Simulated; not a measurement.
## The MoSi2N4 monolayer between two gates

How does the MoSi2N4 monolayer take up charge from its gate?

Program: an electronic-structure code. Level of theory: plane-wave DFT, PBE-D3(BJ), built-in PAW, in the first sound run; inputs show where later runs differ. Results are calculated unless marked as measured.

## Step 1: The starting structure

The cell holds 7 atoms: 4 N, 2 Si and 1 Mo. Its edges and angles: a = 2.920 Å, b = 2.920 Å, c = 24.862 Å, α = 90.0°, β = 90.0°, γ = 120.0°. Vacuum lies along c.

As a file:

```xyz
7
Lattice="2.9200 0.0000 0.0000 -1.4600 2.5288 0.0000 0.0000 0.0000 24.8618" Properties=species:S:1:pos:R:3
N     0.0000    0.0000    9.0000
Si    0.0000    1.6859    9.4694
N     0.0000    1.6859   11.2194
Mo    0.0000    0.0000   12.4309
N     0.0000    1.6859   13.6424
Si    0.0000    1.6859   15.3924
N     0.0000    0.0000   15.8618
```

## Step 2: Relaxing the slab

The starting cell is a guess, so the in-plane lattice and the atoms are relaxed first, with the slab cut off from its images along the normal. The program lengthens the vector along the normal by itself, so c and the volume that it reports differ from the typed ones.

Input file input.yaml:

```yaml
crystal:
  lattice:
    - [2.92, 0.0, 0.0]
    - [-1.46, 2.5287941791, 0.0]
    - [0.0, 0.0, 24.8617906172]
  atoms:
    - { symbol: "N", position: [0.0, 0.0, 0.3620012789] }
    - { symbol: Si, position: [0.3333333333, 0.6666666667, 0.3808829552] }
    - { symbol: "N", position: [0.3333333333, 0.6666666667, 0.4512720927] }
    - { symbol: Mo, position: [0.0, 0.0, 0.5] }
    - { symbol: "N", position: [0.3333333333, 0.6666666667, 0.5487279073] }
    - { symbol: Si, position: [0.3333333333, 0.6666666667, 0.6191170448] }
    - { symbol: "N", position: [0.0, 0.0, 0.6379987211] }
  periodic: [true, true, false]
kpoints:
  mp_grid: { grid: [12, 12, 1] }
hamiltonian:
  xc: pbe
  dispersion: d3bj
scf:
  occupations: { method: fermi_dirac, width: 0.05 }
  convergence: { dr2_threshold: 1.0e-09 }
relax:
  f_tol: 0.004
  max_steps: 90
  cell: {}
output:
  write_potential: true
  write_density: true
  volumetric_format: npy
```

Command:

```
dft run input.yaml --threads 4 --pin off --max-ram 6144MiB --backend cpu --events-out ev --progress --plain --runs-dir out
```

Numbers of over 12 decimals in the logs are rounded to 6 here.

The program printed:

```text
Warning: crystal.periodic: the lattice vector that does not repeat stood 0.000° off the slab's normal, 24.862 Å along it as the deck builds it. The run solves the slab on a vector along the normal, 37.524 Å long, with every atom where it was (on the deck's vector they left 18.00 Å outside them, and the widest stretch free of ions among them is 1.75 Å). A fractional position that the run reports is one of the run's ce [...]
Warning: relax.cell: scf.convergence.dr2_threshold = 1e-9 eV is looser than the 2.46201477969e-10 eV advised for a relaxation that steers and ends on the stress (1e-10 eV for each atom of the cell: 7, times the square of relax.cell.stress_2d_tol = 0.05 N/m over 16.9 Å (the atoms' height at the walk's start and 5 Å past either face), 2.965e-2 GPa, over a crystal's default 0.05). What an SCF threshold leaves in a stress goes as its square root, and in the free energy as the threshold itself, and one threshold admits the most on a small cell: [figures from the program's tests cut] Set scf.convergence.dr2_threshold to 2.46201477969e-10 eV or tighter. [rest of the remark cut]
crystal.periodic: the lattice vector that does not repeat stood 0.000° off the slab's normal, 24.862 Å along it as the deck builds it. The run solves the slab on a vector along the normal, 37.524 Å long, with every atom where it was (on the deck's vector they left 18.00 Å outside them, and the widest stretch free of ions among them is 1.75 Å). A fractional position that the run reports is one of the run's cell, which [...]
Engine: dft, aarch64-unknown-linux-gnu
Pseudopotentials: kind: paw
Pseudopotential: N, paw, valence charge 5, recommended cutoff 420 eV (normal), N.paw
Pseudopotential: Si, paw, valence charge 4, recommended cutoff 420 eV (normal), Si.paw
Pseudopotential: Mo, paw, valence charge 14, recommended cutoff 420 eV (normal), Mo.paw
Functional definition: PBE
  parameter kappa = 0.804
  parameter beta = 0.066725
  exchange = pbe_x(kappa = kappa, mu = beta*pi^2/3)
  correlation = pbe_c(beta = beta)
Crystal: 7 atoms, lattice volume = 277.077 Å³
Basis set: ecut = 420 eV, 5357 PW (Γ), exchange–correlation on 40×40×512 points (8 copies of the dense FFT grid, shifted against one another)
Bands: 28, of which v1, the nominal top of the filled ones, is band 21 counted from 1 (20 counted from 0)
Symmetry: 12 space group operations
Space group: P-6m2 (ITA 187), of the structure as read, at distance tolerance 6.5e-5 Å
k-points: 19 of 144 (time reversal used)
Non-local potential: N, projectors of the file, l = 0: 2, l = 1: 2, l = 2: 1
Non-local potential: Si, projectors of the file, l = 0: 2, l = 1: 2, l = 2: 2
Non-local potential: Mo, projectors of the file, l = 0: 3, l = 1: 2, l = 2: 2, l = 3: 1
PAW form: soft (Blöchl's): semilocal exchange-correlation on the pseudo side does not see the compensation charge
PAW one-centre angular grid: N, 110 points (default); XC on 64 Gauss nodes
PAW one-centre angular grid: Si, 110 points (default); XC on 64 Gauss nodes
PAW one-centre angular grid: Mo, 590 points (default); XC on 64 Gauss nodes
Initial density: superposition of atomic densities (neutral atoms: chi_scale 0, normalization atom), corrected by the library's trained network
Initial wavefunctions: pseudopotential atomic-orbital guess
Functional: x = pbe(κ = 0.804, μ = 0.219515), c = pbe(β = 0.066725)
SCF iter   1: F=—  HF=-7771.641151 eV  |F-HF|=—  |Δ(HF+E_count)|=         —  Δρ=3.03e-3  dr2=1.66e-2  ethr=1.77e-3  ⟨swp⟩=13.9  Hψ=4724  notcnv=0  defer=2
preconditioner: auto → Resta (q_TF=auto, 1.992 Å⁻¹)  ε∞=2.2  [insulator: Δε(μ)=1.559 eV  Ē_g=11.790 eV  σ=0.050 eV  W_gap=1.00  n_scr=22 (ndim 8)  ℏωp=13.0 eV  f_vac=0.726  D(μ)=0.00/eV (n_scr^D=0)  ε∞_Penn≈2.2  vacuum switching on, ρ_ref=1.0e-2 e/Å³]
SCF iter   2: F=—  HF=-7771.645122 eV  |F-HF|=—  |Δ(HF+E_count)|=   3.97e-3  Δρ=1.65e-3  dr2=3.94e-3  ethr=3.95e-5  ⟨swp⟩=3.9  Hψ=1686  notcnv=0  defer=32
SCF iter   3: F=—  HF=-7771.647651 eV  |F-HF|=—  |Δ(HF+E_count)|=   2.53e-3  Δρ=8.79e-4  dr2=2.77e-3  ethr=9.37e-6  ⟨swp⟩=3.2  Hψ=1054  notcnv=0  defer=32
SCF iter   4: F=—  HF=-7771.647921 eV  |F-HF|=—  |Δ(HF+E_count)|=   2.70e-4  Δρ=2.45e-4  dr2=2.01e-4  ethr=6.60e-6  ⟨swp⟩=3.1  Hψ=899  notcnv=0  defer=32
SCF iter   5: F=—  HF=-7771.647900 eV  |F-HF|=—  |Δ(HF+E_count)|=   2.05e-5  Δρ=7.33e-5  dr2=1.76e-5  ethr=4.78e-7  ⟨swp⟩=3.3  Hψ=1171  notcnv=0  defer=32
SCF iter   6: F=—  HF=-7771.647821 eV  |F-HF|=—  |Δ(HF+E_count)|=   7.92e-5  Δρ=3.41e-5  dr2=2.29e-6  ethr=4.19e-8  ⟨swp⟩=3.3  Hψ=1075  notcnv=0  defer=32
SCF iter   7: F=—  HF=-7771.647979 eV  |F-HF|=—  |Δ(HF+E_count)|=   1.58e-4  Δρ=5.69e-6  dr2=8.52e-8  ethr=5.45e-9  ⟨swp⟩=3.3  Hψ=1107  notcnv=0  defer=32
SCF iter   8: F=—  HF=-7771.647979 eV  |F-HF|=—  |Δ(HF+E_count)|=   3.34e-8  Δρ=1.72e-6  dr2=4.65e-9  ethr=2.03e-10  ⟨swp⟩=3.5  Hψ=1186  notcnv=0  defer=32
SCF iter   9: F=-7771.647979 eV  HF=-7771.647979 eV  |F-HF|=3.64e-10  |Δ(HF+E_count)|=   1.12e-8  Δρ=5.02e-7  dr2=7.41e-10  ethr=2.38e-12  ⟨swp⟩=13.7  Hψ=4879  notcnv=0
SCF 1 converged in 9 iterations: F = -7771.647979 eV  dr2 = 7.41e-10
  greatest PAW one-centre occupation: 0.998 electrons in one spin orbital (limit 2), on the Mo atom at site 3 (counted from 0), in its partial waves of l = 0
relax step   1: F+E_penalty+E_count = -7771.64797906 eV  Δ(F+E_penalty+E_count) = +0.000e0 eV  max|allowed force component| = 7.170e-1 eV/Å  Δτ_max = 0.0000 Å  P = -4.767 N/m  Ω = 277.077 Å³  fix = [c, alpha, beta]  reactions: c -0.000 N/m  (9 SCF iters, accepted)
Crystal: 7 atoms, lattice volume = 270.349 Å³
Basis set: ecut = 420 eV, 5273 PW (Γ), exchange–correlation on 40×40×512 points (8 copies of the dense FFT grid, shifted against one another)
Initial density: handed on by an earlier stage of this run
Initial wavefunctions: those handed on with the density
iter 1 solved again at ethr=6.38e-4 eV; its pass at ethr=3.10e-3 eV (dr2=2.68e-1 eV) is discarded
SCF iter   1: F=—  HF=-7771.805516 eV  |F-HF|=—  |Δ(HF+E_count)|=         —  Δρ=9.48e-3  dr2=2.61e-1  ethr=6.38e-4  ⟨swp⟩=2.2  Hψ=4857  notcnv=0
preconditioner: auto → Resta (q_TF=auto, 2.000 Å⁻¹)  ε∞=2.2  [insulator: Δε(μ)=2.266 eV  Ē_g=11.822 eV  σ=0.050 eV  W_gap=1.00  n_scr=22 (ndim 8)  ℏωp=13.2 eV  f_vac=0.719  D(μ)=0.00/eV (n_scr^D=0)  ε∞_Penn≈2.2  vacuum switching on, ρ_ref=1.0e-2 e/Å³]
SCF iter   2: F=—  HF=-7771.757523 eV  |F-HF|=—  |Δ(HF+E_count)|=   4.80e-2  Δρ=4.31e-3  dr2=5.06e-2  ethr=6.20e-4  ⟨swp⟩=4.2  Hψ=1093  notcnv=0  defer=3
[...]
SCF iter   8: F=-7771.755370 eV  HF=-7771.755370 eV  |F-HF|=3.93e-10  |Δ(HF+E_count)|=   1.96e-8  Δρ=6.11e-7  dr2=8.58e-10  ethr=2.38e-12  ⟨swp⟩=12.3  Hψ=5495  notcnv=0
SCF 3 converged in 8 iterations: F = -7771.755370 eV  dr2 = 8.58e-10
relax step   3: F+E_penalty+E_count = -7771.75537007 eV  Δ(F+E_penalty+E_count) = -7.441e-3 eV  max|allowed force component| = 1.271e-1 eV/Å  Δτ_max = 0.0158 Å  P = -0.053 N/m  Ω = 270.834 Å³  energy of the carried Pulay correction = +4.937e-3 eV  fix = [c, alpha, beta]  reactions: c -0.000 N/m  (8 SCF iters, accepted)
[...]
relax step   4: F+E_penalty+E_count = -7771.75600517 eV  Δ(F+E_penalty+E_count) = -6.351e-4 eV  max|allowed force component| = 5.941e-2 eV/Å  Δτ_max = 0.0057 Å  P = -0.384 N/m  Ω = 270.939 Å³  energy of the carried Pulay correction = +4.853e-3 eV  fix = [c, alpha, beta]  reactions: c -0.000 N/m  (8 SCF iters, accepted)
[...]
relax step   5: F+E_penalty+E_count = -7771.75635702 eV  Δ(F+E_penalty+E_count) = -3.519e-4 eV  max|allowed force component| = 9.546e-4 eV/Å  Δτ_max = 0.0009 Å  P = +0.051 N/m  Ω = 270.693 Å³  energy of the carried Pulay correction = +5.050e-3 eV  fix = [c, alpha, beta]  reactions: c +0.000 N/m  (7 SCF iters, accepted)
[...]
relax step   6: F+E_penalty+E_count = -7771.75633229 eV  Δ(F+E_penalty+E_count) = +2.473e-5 eV  max|allowed force component| = 3.599e-4 eV/Å  Δτ_max = 0.0000 Å  P = +0.003 N/m  Ω = 270.725 Å³  energy of the carried Pulay correction = +5.024e-3 eV  fix = [c, alpha, beta]  reactions: c +0.000 N/m  (5 SCF iters, accepted)
[...]
relax step   7: F+E_penalty+E_count = -7771.75193979 eV  Δ(F+E_penalty+E_count) = +4.392e-3 eV  max|allowed force component| = 5.812e-4 eV/Å  Δτ_max = 0.0000 Å  P = -0.119 N/m  Ω = 270.725 Å³  fix = [c, alpha, beta]  reactions: c -0.000 N/m  stress off target by 1.19e-1 N/m on what of the cell is left free  SCF on the basis re-selected at this cell (its energy is not comparable with the rows above)  (5 SCF iters)
[...]
relax step   8: F+E_penalty+E_count = -7771.75201935 eV  Δ(F+E_penalty+E_count) = -7.955e-5 eV  max|allowed force component| = 1.792e-4 eV/Å  Δτ_max = 0.0003 Å  P = -0.001 N/m  Ω = 270.637 Å³  energy of the carried Pulay correction = +7.078e-5 eV  fix = [c, alpha, beta]  reactions: c -0.000 N/m  (6 SCF iters, accepted)
iter 1 solved again at ethr=1.87e-7 eV; its pass at ethr=3.10e-3 eV (dr2=7.84e-5 eV) is discarded
SCF iter   1: F=—  HF=-7771.751931 eV  |F-HF|=—  |Δ(HF+E_count)|=         —  Δρ=2.05e-6  dr2=5.11e-9  ethr=1.87e-7  ⟨swp⟩=6.9  Hψ=7921  notcnv=0
eigensolver tolerance schedule: the retry pair's looser diagonalisation over-reported the residual by 15326.78 of it (diagonalisation noise at 11.89 of the residual, at the tolerance the schedule requests for it); recorded, not acted on — ethr = c·dr2/N_el stays at c = 1.0e-1
preconditioner: auto → Resta (q_TF=auto, 2.000 Å⁻¹)  ε∞=2.2  [insulator: Δε(μ)=2.040 eV  Ē_g=11.821 eV  σ=0.050 eV  W_gap=1.00  n_scr=22 (ndim 8)  ℏωp=13.2 eV  f_vac=0.723  D(μ)=0.00/eV (n_scr^D=0)  ε∞_Penn≈2.2  vacuum switching on, ρ_ref=1.0e-2 e/Å³]
SCF iter   2: F=—  HF=-7771.751955 eV  |F-HF|=—  |Δ(HF+E_count)|=   2.36e-5  Δρ=1.25e-6  dr2=4.36e-9  ethr=1.22e-11  ⟨swp⟩=7.1  Hψ=2513  notcnv=0
SCF iter   3: F=-7771.751955 eV  HF=-7771.751955 eV  |F-HF|=2.13e-10  |Δ(HF+E_count)|=  5.24e-10  Δρ=7.42e-7  dr2=7.54e-10  ethr=2.38e-12  ⟨swp⟩=19.8  Hψ=5892  notcnv=0
SCF 9 converged in 3 iterations: F = -7771.751955 eV  dr2 = 7.54e-10
relax step   9: F+E_penalty+E_count = -7771.75195457 eV  Δ(F+E_penalty+E_count) = +6.478e-5 eV  max|allowed force component| = 1.615e-4 eV/Å  Δτ_max = 0.0000 Å  P = -0.002 N/m  Ω = 270.637 Å³  fix = [c, alpha, beta]  reactions: c -0.000 N/m  stress off target by 1.87e-3 N/m on what of the cell is left free  SCF on the basis re-selected at this cell (its energy is not comparable with the rows above)  (3 SCF iters)
basis re-selected at this cell: Δ(F+E_penalty+E_count) = +6.478e-5 eV, ΔP = -0.001 N/m vs the last step (what re-selecting the basis moved, of the pressure what is left beyond the Pulay correction that the steps carried, after the strain that the cell walked since its last selection, with what the two solves' SCF thresholds leave and, on support functions, any second-order correction that the steps lacked; it is no m [...]
WARN: The output density's exchange-correlation potential varies sharply where the density is thin. Do not read a vacuum level from v_tot or v_xc, or from such a field of the output density. On a cell that repeats whose density bears no net charge and no dipole along the vacuum's axis use v_es (v_loc + v_h of the components); under efield.dipole_correction with no amplitude use v_es + v_field, which holds any externa [...]
SCF converged after 3 iterations
Free energy (F): -7771.751955 eV
Harris-Foulkes:  -7771.751955 eV  (|F-HF|=2.13e-10)
Internal energy: -7771.751955 eV  (E = F + TS)
E sigma→0 (E₀):  -7771.751955 eV
Fermi energy:    -4.523363 eV
--- Per-component energies (eV) ---
  E_band       = -815.446283
  E_kinetic    = 1065.312946
  E_local      = -151170.630828  (includes V_loc(G=0)·N_el)
  E_nonlocal   = 371.675193
  E_hartree    = 74889.830388
  E_xc         = -539.917185
  E_vxc        = -635.808665  (∫ρ·V_xc dr)
  E_paw        = -4736.428670  (= ΣΔE_a)
  E_vpaw       = -225.652694  (= ΣTr[D̂ρ^β])
  E_aug_tail   = 0.000471  (compensation charges beyond the density's cutoff)
  E_ewald      = 72350.255689
  E_disp       = -1.849958  (pairwise vdW)
  E_smearing   = -0.000000  (= −TS)
  E_closure    = 0.000000  (closes the sum)
  Σ components = -7771.751955   (vs F -7771.751955, Δ=0.00e0)
--- Forces (eV/Å), atoms counted from 1 ---
  atom   1  N      0.00000000     0.00000000    -0.00015393
  atom   2  Si     0.00000000    -0.00000000    -0.00009653
  atom   3  N      0.00000000     0.00000000     0.00016152
  atom   4  Mo     0.00000000     0.00000000     0.00000000
  atom   5  N      0.00000000     0.00000000    -0.00016152
  atom   6  Si     0.00000000    -0.00000000     0.00009653
  atom   7  N      0.00000000     0.00000000     0.00015393
  max |Σ_I F_I| component: 6.66e-16 eV/Å
--- 2D stress c σ (N/m, compression-positive) ---
       -0.001866       0.000000       0.000000
       -0.000000      -0.001866       0.000000
        0.000000       0.000000      -0.000000
  P = ½ c Tr σ = -0.0019 N/m
--- Band table (eV; the first three rows and the last of 19) ---
  k-point 0: bands = [... 17 lower, -7.8457, -7.8457, -7.7853, -5.5449, -2.5637, -2.5637, -2.2638, -2.2638, ... 3 higher]
  k-point 1: bands = [... 17 lower, -8.1177, -7.9905, -7.5522, -5.6267, -2.7391, -2.5914, -2.3725, -2.0704, ... 3 higher]
  k-point 2: bands = [... 17 lower, -8.3704, -8.3445, -7.5920, -6.0012, -2.8405, -2.6474, -2.3489, -1.6014, ... 3 higher]
  k-point 18: bands = [... 17 lower, -9.5095, -7.5650, -6.8515, -5.8948, -3.5049, -2.1879, -1.3539, -0.3333, ... 3 higher]
  ° read free of the cell's end (the report's vacuum.weakly_bound_levels)
--- Relaxed structure (7 steps of the walk, 7 accepted, 2 SCFs on fresh bases) ---
  F+E_penalty+E_count = -7771.75195457 eV   max|allowed force component| = 1.615e-4 eV/Å   (the final SCF, on the basis selected at the relaxed cell)
  cell:  # Å, volume = 270.6369 Å³
    - [2.885865, -1.8948605530616247e-18, 0]
    - [-1.442933, 2.499233, 0]
    - [0, 0, 37.523581]
  atoms:
    - { symbol: N, position: [-2.5810643945747272e-17, -5.2867763092774866e-18, 0.237228] }
    - { symbol: Si, position: [0.333333, 0.666667, 0.251226] }
    - { symbol: N, position: [0.333333, 0.666667, 0.297886] }
    - { symbol: Mo, position: [-2.6433881536693956e-17, -5.286776309277511e-18, 0.331282] }
    - { symbol: N, position: [0.333333, 0.666667, 0.364679] }
    - { symbol: Si, position: [0.333333, 0.666667, 0.411338] }
    - { symbol: N, position: [-2.705711912764063e-17, -5.286776309277486e-18, 0.425336] }
```

It took 33 s on 4 threads of Arm Neoverse V2, shared host; peak memory 0.59 GiB.

Relaxation path:

| step | energy less that of the first step (eV) | largest force component (eV/Å) | volume (Å³) |
| --- | --- | --- | --- |
| 1 | 0.0000 | 0.7170 | 277.08 |
| 2 | -0.0999 | 0.3432 | 270.35 |
| 3 | -0.1074 | 0.1271 | 270.83 |
| 4 | -0.1080 | 0.0594 | 270.94 |
| 5 | -0.1084 | 0.0010 | 270.69 |
| 6 | -0.1084 | 0.0004 | 270.73 |
| 7* | -0.1040 | 0.0006 | 270.73 |
| 8 | -0.1040 | 0.0002 | 270.64 |
| 9* | -0.1040 | 0.0002 | 270.64 |

Relaxation steps marked * repeat the geometry before them on a plane-wave basis chosen anew for their cell, so energy and pressure can jump there.

Forces are held to the 12 operations that the run works with; a distortion that breaks them can't arise in this run.

| cell as run | before | after | change |
| --- | --- | --- | --- |
| a (Å) | 2.920 | 2.886 | -1.2 % |
| b (Å) | 2.920 | 2.886 | -1.2 % |

The atoms that moved most (Å, along periodic axes as changes of fractional coordinates times the final cell, across vacuum about the mean position):

| atom | dx | dy | dz | length |
| --- | --- | --- | --- | --- |
| N7 | 0.000 | 0.000 | 0.098 | 0.098 |
| N1 | 0.000 | 0.000 | -0.098 | 0.098 |
| Si2 | 0.000 | 0.000 | -0.043 | 0.043 |
| Si6 | 0.000 | 0.000 | 0.043 | 0.043 |
| N3 | 0.000 | 0.000 | -0.042 | 0.042 |
| N5 | 0.000 | 0.000 | 0.042 | 0.042 |

Final coordinates:

```cif
data_structure
_symmetry_space_group_name_H-M 'P 1'
_symmetry_Int_Tables_number 1
_cell_length_a 2.8859
_cell_length_b 2.8859
_cell_length_c 37.5236
_cell_angle_alpha 90.000
_cell_angle_beta 90.000
_cell_angle_gamma 120.000
_cell_volume 270.64
loop_
_atom_site_label
_atom_site_type_symbol
_atom_site_fract_x
_atom_site_fract_y
_atom_site_fract_z
_atom_site_occupancy
N1 N 0.00000 0.00000 0.23723 1
Si2 Si 0.33333 0.66667 0.25123 1
N3 N 0.33333 0.66667 0.29789 1
Mo4 Mo 0.00000 0.00000 0.33128 1
N5 N 0.33333 0.66667 0.36468 1
Si6 Si 0.33333 0.66667 0.41134 1
N7 N 0.00000 0.00000 0.42534 1
```

Numbers from this step:

```yaml
gap_on_the_k_mesh: 2.040 eV
```

The lattice constant a goes from 2.920 to 2.886 Å.

(Continued in part 2 of 4.)

[Logs are printed without paths, hosts, clocks, repeated set-up lines and the standing remarks that a program may print on its own settings, such as how far it seeks lower states.]

[Hosts, paths, dates, database ids (printed as entryN), source tags and the programs' standing remarks are cut or masked in the printed files.]

[Maps of the electrostatic potential energy from the program leave out the sawtooth potential of an applied field or a dipole correction, so their vacuum need not be flat; planar profiles and work functions include it.]
